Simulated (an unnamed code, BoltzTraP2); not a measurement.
# Band extrema and thermoelectric coefficients of CdSiN2 (invented, CuAu-ordered zincblende type)

Wanted: the gap, valleys, effective masses and constant-relaxation-time transport of CdSiN2 (invented, CuAu-ordered zincblende type).

Method: DFT PBEsol, scalar-relativistic, plane waves, PAW, in the unnamed code.

### 1. The starting structure

It takes space group P-4m2 (No. 115, tetragonal). The conventional cell has a = 3.360 Å, b = 3.360 Å, c = 4.752 Å, α = 90.00°, β = 90.00°, γ = 90.00°. Nearest to Cd lie 4 N at 2.06 Å. Si has 4 N at 2.06 Å nearest. Nearest to N lie 2 Cd at 2.06 Å and 2 Si at 2.06 Å. Farther neighbours and most contacts between anions are not listed.

Structure file:

```cif
data_structure
_symmetry_space_group_name_H-M 'P-4m2'
_symmetry_Int_Tables_number 115
_cell_length_a 3.3602
_cell_length_b 3.3602
_cell_length_c 4.7520
_cell_angle_alpha 90.000
_cell_angle_beta 90.000
_cell_angle_gamma 90.000
_cell_volume 53.66
loop_
_atom_site_label
_atom_site_type_symbol
_atom_site_symmetry_multiplicity
_atom_site_Wyckoff_symbol
_atom_site_fract_x
_atom_site_fract_y
_atom_site_fract_z
_atom_site_occupancy
Cd1 Cd 1 a 0.00000 0.00000 0.00000 1
Si1 Si 1 c 0.50000 0.50000 0.50000 1
N1 N 2 g 0.00000 0.50000 0.25000 1
```

### 2. A first look on a coarse mesh

A cheap first run: it tells metal from semiconductor and sets the mesh and the occupations of what follows.

input.yaml reads:

```yaml
crystal:
  lattice:
    - [3.36021, 0.0, 0.0]
    - [0.0, 3.36021, 0.0]
    - [0.0, 0.0, 4.75205]
  atoms:
    - { symbol: Cd, position: [0.0, 0.0, 0.0] }
    - { symbol: Si, position: [0.5, 0.5, 0.5] }
    - { symbol: "N", position: [0.0, 0.5, 0.25] }
    - { symbol: "N", position: [0.5, 0.0, 0.75] }
kpoints:
  mp_grid: { grid: [6, 6, 4] }
hamiltonian:
  xc: pbesol
scf:
  occupations: { method: gaussian, width: 0.1 }
output:
  forces: true
  stress: true
  eigenvalues: true
```

Run with:

```sh
$ dft run input.yaml --threads 2 --pin off --max-ram 5120MiB --backend cpu --events-out ev --progress --plain --runs-dir out
```

Numbers of over 12 decimals in the logs are rounded to 6 here.

The program printed:

```text
Engine: dft, aarch64-unknown-linux-gnu
Pseudopotentials: kind: paw
Pseudopotential: Cd, paw, valence charge 20, recommended cutoff 420 eV (normal), Cd.paw
Pseudopotential: Si, paw, valence charge 4, recommended cutoff 420 eV (normal), Si.paw
Pseudopotential: N, paw, valence charge 5, recommended cutoff 420 eV (normal), N.paw
Functional definition: PBEsol
  exchange = pbesol_x
  correlation = pbesol_c
Crystal: 4 atoms, lattice volume = 53.655 Å³
Basis set: ecut = 420 eV, 1055 PW (Γ), exchange–correlation on 48×48×64 points (8 copies of the dense FFT grid, shifted against one another)
Bands: 21, of which v1, the nominal top of the filled ones, is band 17 counted from 1 (16 counted from 0)
Symmetry: 8 space group operations
Space group: P-4m2 (ITA 115), of the structure as read, at distance tolerance 3.8e-5 Å
k-points: 30 of 144 (time reversal used)
Non-local potential: Cd, projectors of the file, l = 0: 3, l = 1: 2, l = 2: 2, l = 3: 1
Non-local potential: Si, projectors of the file, l = 0: 2, l = 1: 2, l = 2: 2
Non-local potential: N, projectors of the file, l = 0: 2, l = 1: 2, l = 2: 1
PAW form: soft (Blöchl's): semilocal exchange-correlation on the pseudo side does not see the compensation charge
PAW frozen core: Cd, regenerated for the run's functional, and the local potential with it (the file was generated under x = pbe(κ = 0.804, μ = 0.219515), c = pbe(β = 0.066725))
PAW frozen core: Si, regenerated for the run's functional, and the local potential with it (the file was generated under x = pbe(κ = 0.804, μ = 0.219515), c = pbe(β = 0.066725))
PAW frozen core: N, regenerated for the run's functional, and the local potential with it (the file was generated under x = pbe(κ = 0.804, μ = 0.219515), c = pbe(β = 0.066725))
PAW one-centre angular grid: Cd, 590 points (default); XC on 64 Gauss nodes
PAW one-centre angular grid: Si, 110 points (default); XC on 64 Gauss nodes
PAW one-centre angular grid: N, 110 points (default); XC on 64 Gauss nodes
Initial density: superposition of atomic densities (neutral atoms: chi_scale 0, normalization atom), corrected by the library's trained network
Initial wavefunctions: pseudopotential atomic-orbital guess
Functional: x = pbesol(κ = 0.804, μ = 0.123457), c = pbesol(β = 0.046)
SCF iter   1: F=—  HF=-9561.726823 eV  |F-HF|=—  |Δ(HF+E_count)|=         —  Δρ=9.46e-3  dr2=4.66e-2  ethr=1.77e-3  ⟨swp⟩=5.3  Hψ=2840  notcnv=0
preconditioner: auto → none  [insulator: Δε(μ)=1.126 eV  Ē_g=11.080 eV  σ=0.100 eV  W_gap=0.66  n_scr=14 (ndim 8)  ℏωp=25.8 eV  f_vac=0.004  D(μ)=0.26/eV (n_scr^D=0)  ε∞_Penn≈6.4]
SCF iter   2: F=—  HF=-9561.715426 eV  |F-HF|=—  |Δ(HF+E_count)|=   1.14e-2  Δρ=1.88e-3  dr2=1.60e-3  ethr=1.37e-4  ⟨swp⟩=2.6  Hψ=1270  notcnv=0
SCF iter   3: F=—  HF=-9561.715100 eV  |F-HF|=—  |Δ(HF+E_count)|=   3.26e-4  Δρ=5.15e-4  dr2=6.09e-5  ethr=4.71e-6  ⟨swp⟩=2.1  Hψ=957  notcnv=0
SCF iter   4: F=—  HF=-9561.715169 eV  |F-HF|=—  |Δ(HF+E_count)|=   6.94e-5  Δρ=1.73e-4  dr2=8.61e-6  ethr=1.79e-7  ⟨swp⟩=2.0  Hψ=958  notcnv=0
SCF iter   5: F=—  HF=-9561.715170 eV  |F-HF|=—  |Δ(HF+E_count)|=   2.27e-7  Δρ=2.46e-5  dr2=1.99e-7  ethr=2.53e-8  ⟨swp⟩=2.0  Hψ=957  notcnv=0
SCF iter   6: F=-9561.715170 eV  HF=-9561.715170 eV  |F-HF|=1.66e-9  |Δ(HF+E_count)|=   8.64e-8  Δρ=4.87e-6  dr2=1.16e-8  ethr=2.94e-10  ⟨swp⟩=5.1  Hψ=2661  notcnv=0
SCF 1 converged in 6 iterations: F = -9561.715170 eV  dr2 = 1.16e-8
  greatest PAW one-centre occupation: 1.000 electrons in one spin orbital (limit 2), on the Cd atom at site 0 (counted from 0), in its partial waves of l = 0
SCF converged after 6 iterations
Free energy (F): -9561.715170 eV
Harris-Foulkes:  -9561.715170 eV  (|F-HF|=1.66e-9)
Internal energy: -9561.713867 eV  (E = F + TS)
E sigma→0 (E₀):  -9561.714519 eV
Entropy (-TS):   -0.001303 eV (-0.326 meV/atom)
Fermi energy:    9.933700 eV
--- Per-component energies (eV) ---
  E_band       = -410.411839
  E_kinetic    = 799.718826
  E_local      = -4300.156084  (includes V_loc(G=0)·N_el)
  E_nonlocal   = 150.861998
  E_hartree    = 1967.124441
  E_xc         = -347.604549
  E_vxc        = -418.063754  (∫ρ·V_xc dr)
  E_paw        = -4755.290067  (= ΣΔE_a)
  E_vpaw       = -577.019456  (= ΣTr[D̂ρ^β])
  E_aug_tail   = 0.000191  (compensation charges beyond the density's cutoff)
  E_ewald      = -3076.798341
  E_core_change = 0.429718  (= ΣΔE_core)
  E_smearing   = -0.001303  (= −TS)
  E_closure    = 0.000000  (closes the sum)
  Σ components = -9561.715170   (vs F -9561.715170, Δ=0.00e0)
--- Forces (eV/Å), atoms counted from 1 ---
  atom   1  Cd    -0.00000000     0.00000000     0.00000000
  atom   2  Si    -0.00000000     0.00000000     0.00000000
  atom   3  N      0.00000000     0.00000000     5.57615774
  atom   4  N      0.00000000     0.00000000    -5.57615774
  max |Σ_I F_I| component: 2.78e-17 eV/Å
--- Stress (GPa, compression-positive) ---
       -9.278895       0.000000      -0.000000
        0.000000      -9.278895       0.000000
       -0.000000       0.000000      -5.781277
  P = ⅓ Tr σ = -8.1130 GPa (-81.130 kbar)
--- Band table (eV; the first three rows and the last of 30) ---
  k-point 0: bands = [... 13 lower, 6.3003, 9.2840, 9.6689, 9.9048, 9.9048, 11.9463, 15.2251, 16.7299]
  k-point 1: bands = [... 13 lower, 6.5645, 7.9096, 9.5365, 9.5365, 11.1380, 11.9084, 15.4177, 16.9010]
  k-point 2: bands = [... 13 lower, 6.8932, 6.8932, 9.1109, 9.1109, 11.6963, 12.0936, 16.2359, 16.8505]
  k-point 29: bands = [... 13 lower, 5.9657, 6.0554, 6.1392, 6.6815, 14.1284, 14.1293, 14.1293, 18.4635]
```

It took 1.3 s on 2 threads of Arm Neoverse V2, shared host; peak memory 0.33 GiB; 2.4 s of CPU time.

Reading the cycles: dr2 is the Hartree energy of the density residual (eV), the measure of convergence; HF is the Harris–Foulkes estimate of the energy, which meets the free energy F at convergence.

Numbers from this step:

```yaml
free_energy: -9561.7152 eV
energy_at_zero_smearing: -9561.7145 eV
smearing_term_ts: 0.001303 eV
pressure: -8.113 GPa
energy_per_atom: -2390.4286 eV
volume_per_atom: 13.41 Å³
gap_on_the_ground_state_mesh: 0 eV
```

Force by atom:

```tsv
atom	x (eV/Å)	y (eV/Å)	z (eV/Å)	size
Cd1	0.00	0.00	0.00	0.00
Si2	0.00	0.00	0.00	0.00
N3	0.00	0.00	5.58	5.58
N4	0.00	0.00	-5.58	5.58
```

The cell starts stretched (-8.1 GPa), and the mesh shows no gap.

### 3. Rough relaxation

The start is far from rest, so a rough relaxation on the coarse mesh comes first.

Edit input.yaml of step 2 so:

```diff
@@ -20 +20,6 @@
   eigenvalues: true
+relax:
+  adjacent_minimum: "off"
+  f_tol: 0.05
+  max_steps: 80
+  cell: { stress_tol: 0.5 }
```

The program printed:

```text
[...]
Crystal: 4 atoms, lattice volume = 53.655 Å³
Basis set: ecut = 420 eV, 1055 PW (Γ), exchange–correlation on 48×48×64 points (8 copies of the dense FFT grid, shifted against one another)
Bands: 21, of which v1, the nominal top of the filled ones, is band 17 counted from 1 (16 counted from 0)
Symmetry: 8 space group operations
[...]
k-points: 30 of 144 (time reversal used)
[...]
SCF iter   1: F=—  HF=-9561.726823 eV  |F-HF|=—  |Δ(HF+E_count)|=         —  Δρ=9.46e-3  dr2=4.66e-2  ethr=1.77e-3  ⟨swp⟩=5.3  Hψ=2840  notcnv=0
[...]
SCF iter   6: F=-9561.715170 eV  HF=-9561.715170 eV  |F-HF|=1.66e-9  |Δ(HF+E_count)|=   8.64e-8  Δρ=4.87e-6  dr2=1.16e-8  ethr=2.94e-10  ⟨swp⟩=5.1  Hψ=2661  notcnv=0
SCF 1 converged in 6 iterations: F = -9561.715170 eV  dr2 = 1.16e-8
[...]
relax step   1: F+E_penalty+E_count = -9561.71516981 eV  Δ(F+E_penalty+E_count) = +0.000e0 eV  max|allowed force component| = 5.576e0 eV/Å  Δτ_max = 0.0000 Å  P = -8.113 GPa  Ω = 53.655 Å³  (6 SCF iters, dr2 threshold 1.00e-7 eV, accepted)
Crystal: 4 atoms, lattice volume = 51.791 Å³
Basis set: ecut = 420 eV, 1039 PW (Γ), exchange–correlation on 48×48×64 points (8 copies of the dense FFT grid, shifted against one another)
[...]
iter 1 solved again at ethr=5.96e-4 eV; its pass at ethr=3.10e-3 eV (dr2=2.03e-1 eV) is discarded
[...]
SCF iter   6: F=-9563.543472 eV  HF=-9563.543472 eV  |F-HF|=3.13e-8  |Δ(HF+E_count)|=   8.69e-8  Δρ=2.45e-5  dr2=1.09e-7  ethr=1.18e-9  ⟨swp⟩=5.6  Hψ=2744  notcnv=0
SCF 2 converged in 6 iterations: F = -9563.543472 eV  dr2 = 1.09e-7
relax step   2: F+E_penalty+E_count = -9563.54347229 eV  Δ(F+E_penalty+E_count) = -1.828e0 eV  max|allowed force component| = 2.754e0 eV/Å  Δτ_max = 0.1950 Å  P = -13.603 GPa  Ω = 51.791 Å³  energy of the carried Pulay correction = +4.295e-3 eV  (6 SCF iters, dr2 threshold 4.00e-7 eV, accepted)
Crystal: 4 atoms, lattice volume = 47.050 Å³
Basis set: ecut = 420 eV, 919 PW (Γ), exchange–correlation on 48×48×64 points (8 copies of the dense FFT grid, shifted against one another)
[...]
SCF iter   6: F=-9564.398676 eV  HF=-9564.398676 eV  |F-HF|=1.21e-8  |Δ(HF+E_count)|=   8.23e-7  Δρ=2.25e-5  dr2=1.16e-7  ethr=1.18e-9  ⟨swp⟩=6.3  Hψ=2836  notcnv=0
SCF 3 converged in 6 iterations: F = -9564.398676 eV  dr2 = 1.16e-7
relax step   3: F+E_penalty+E_count = -9564.39867642 eV  Δ(F+E_penalty+E_count) = -8.552e-1 eV  max|allowed force component| = 3.160e-1 eV/Å  Δτ_max = 0.1547 Å  P = -0.015 GPa  Ω = 47.050 Å³  energy of the carried Pulay correction = +1.593e-2 eV  (6 SCF iters, dr2 threshold 4.00e-7 eV, accepted)
[...]
relax step   4: F+E_penalty+E_count = -9564.47834249 eV  Δ(F+E_penalty+E_count) = -7.967e-2 eV  max|allowed force component| = 5.388e-1 eV/Å  Δτ_max = 0.0012 Å  P = -0.880 GPa  Ω = 47.277 Å³  energy of the carried Pulay correction = +1.535e-2 eV  (6 SCF iters, dr2 threshold 4.00e-7 eV, accepted)
[...]
relax step   5: F+E_penalty+E_count = -9564.51212760 eV  Δ(F+E_penalty+E_count) = -3.379e-2 eV  max|allowed force component| = 1.199e-1 eV/Å  Δτ_max = 0.0322 Å  P = -0.857 GPa  Ω = 46.997 Å³  energy of the carried Pulay correction = +1.607e-2 eV  (6 SCF iters, dr2 threshold 4.00e-7 eV, accepted)
[...]
relax step   6: F+E_penalty+E_count = -9564.51433533 eV  Δ(F+E_penalty+E_count) = -2.208e-3 eV  max|allowed force component| = 1.069e-2 eV/Å  Δτ_max = 0.0053 Å  P = -0.196 GPa  Ω = 46.887 Å³  energy of the carried Pulay correction = +1.635e-2 eV  (6 SCF iters, dr2 threshold 4.00e-7 eV, accepted)
Basis set: ecut = 420 eV, 897 PW (Γ), exchange–correlation on 48×48×72 points (8 copies of the dense FFT grid, shifted against one another)
[...]
SCF iter   6: F=-9564.512034 eV  HF=-9564.512034 eV  |F-HF|=1.82e-12  |Δ(HF+E_count)|=  4.73e-11  Δρ=1.82e-7  dr2=1.15e-11  ethr=1.65e-12  ⟨swp⟩=2.0  Hψ=2045  notcnv=0
SCF 7 converged in 6 iterations: F = -9564.512034 eV  dr2 = 1.15e-11
relax step   7: F+E_penalty+E_count = -9564.51203419 eV  Δ(F+E_penalty+E_count) = +2.301e-3 eV  max|allowed force component| = 9.816e-3 eV/Å  Δτ_max = 0.0000 Å  P = -0.334 GPa  Ω = 46.887 Å³  stress off target by 4.86e-1 GPa  SCF on the basis re-selected at this cell (its energy is not comparable with the rows above)  (6 SCF iters)
basis re-selected at this cell: Δ(F+E_penalty+E_count) = +2.301e-3 eV, ΔP = -0.138 GPa vs the last step (what re-selecting the basis moved, of the pressure what is left beyond the Pulay correction that the steps carried, after the strain that the cell walked since its last selection, with what the two solves' SCF thresholds leave and, on support functions, any second-order correction that the steps lacked; it is no measure of the basis error at this ecutwfc). The dense FFT grid was sized anew with the basis: this SCF ran on 24×24×36 points, the steps before it on 24×24×32, so part of this shift can come from that change (see relax.cell in the input reference). [rest of the remark cut]
SCF converged after 6 iterations
Free energy (F): -9564.512034 eV
[...]
Internal energy: -9564.512034 eV  (E = F + TS)
E sigma→0 (E₀):  -9564.512034 eV
Fermi energy:    12.195165 eV
[...]
--- Forces (eV/Å), atoms counted from 1 ---
  atom   1  Cd     0.00000000     0.00000000     0.00000000
  atom   2  Si    -0.00000000    -0.00000000    -0.00000000
  atom   3  N     -0.00000000     0.00000000    -0.00981612
  atom   4  N     -0.00000000    -0.00000000     0.00981612
  max |Σ_I F_I| component: 2.95e-16 eV/Å
--- Stress (GPa, compression-positive) ---
       -0.485816       0.000000      -0.000000
        0.000000      -0.485816       0.000000
       -0.000000       0.000000      -0.029993
  P = ⅓ Tr σ = -0.3339 GPa (-3.339 kbar)
--- Band table (eV; the first three rows and the last of 30) ---
  k-point 0: bands = [... 13 lower, 7.6323, 9.1189, 11.5945, 11.5945, 12.7748, 15.8808, 17.8460, 22.3219]
  k-point 1: bands = [... 13 lower, 7.8174, 8.5682, 11.3636, 11.3636, 13.6788, 15.6908, 17.3477, 20.4537]
  k-point 2: bands = [... 13 lower, 8.0210, 8.0210, 11.1148, 11.1148, 15.3296, 15.6225, 15.7450, 19.6255]
  k-point 29: bands = [... 13 lower, 7.3247, 8.1564, 8.1564, 9.7254, 17.1417, 17.1417, 19.1643, 19.1643]
--- Relaxed structure (6 steps of the walk, 6 accepted, 1 SCFs on fresh bases) ---
  F+E_penalty+E_count = -9564.51203419 eV   max|allowed force component| = 9.816e-3 eV/Å   (the final SCF, on the basis selected at the relaxed cell)
  cell:  # Å, volume = 46.8870 Å³
    - [3.042922, 0.0, 0]
    - [0.0, 3.042922, 0.0]
    - [0, 0.0, 5.063736]
  atoms:
    - { symbol: Cd, position: [0, 0.0, 0] }
    - { symbol: Si, position: [0.5, 0.5, 0.5] }
    - { symbol: N, position: [0, 0.5, 0.318202] }
    - { symbol: N, position: [0.5, 0.0, 0.681798] }
```

Elapsed: 10 s, on 2 threads; peak memory 0.35 GiB.

Relaxation path:

```tsv
step	energy less that of the first step (eV)	largest force component (eV/Å)	pressure (GPa)	volume (Å³)
1	0.0000	5.5762	-8.11	53.66
2	-1.8283	2.7543	-13.60	51.79
3	-2.6835	0.3160	-0.02	47.05
4	-2.7632	0.5388	-0.88	47.28
5	-2.7970	0.1199	-0.86	47.00
6	-2.7992	0.0107	-0.20	46.89
7*	-2.7969	0.0098	-0.33	46.89
```

Relaxation steps marked * repeat the geometry before them on a plane-wave basis chosen anew for their cell, so energy and pressure can jump there.

Forces are held to the 8 operations that the run works with; a distortion that breaks them can't arise in this run.

```tsv
conventional cell, symmetrised	before	after	change
a (Å)	3.360	3.043	-9.4 %
b (Å)	3.360	3.043	-9.4 %
c (Å)	4.752	5.064	+6.6 %
volume (Å³/atom)	13.41	11.72	-12.6 %
```

The atoms that moved most (Å, as changes of fractional coordinates times the final cell):

```tsv
atom	dx	dy	dz	length
N3	0.000	0.000	0.345	0.345
N4	0.000	0.000	-0.345	0.345
```

The relaxed structure:

```xyz
4
Lattice="3.0429 0.0000 0.0000 0.0000 3.0429 0.0000 0.0000 0.0000 5.0637" Properties=species:S:1:pos:R:3 pbc="T T T"
Cd    0.0000    0.0000    0.0000
Si    1.5215    1.5215    2.5319
N     0.0000    1.5215    1.6113
N     1.5215    0.0000    3.4524
```

A gap read on the k-mesh alone can miss the band edges.

This step gave:

| Property | Result |
| --- | --- |
| free energy | -9564.5120 eV |
| pressure | -0.3339 GPa |
| energy per atom | -2391.1280 eV |
| volume per atom | 11.72 Å³ |
| VBM k | 0, -0.5, -0.5 |
| CBM k | 0, 0, 0 |
| gap on the ground-state mesh | 1.168 eV |
| direct gap on the ground-state mesh | 1.180 eV |

The relaxation ends with a largest force component of 0.0098 eV/Å and a pressure of -0.33 GPa.

(Part 1 of 3 ends here.)

[Launcher and loader lines and one remark on files are left out of these logs.]

[Logs are printed without paths, hosts, clocks, repeated set-up lines and the standing remarks that a program may print on its own settings, such as how far it seeks lower states.]

[Hosts, paths, dates, database ids (printed as entryN), source tags and the programs' standing remarks are cut or masked in the printed files.]
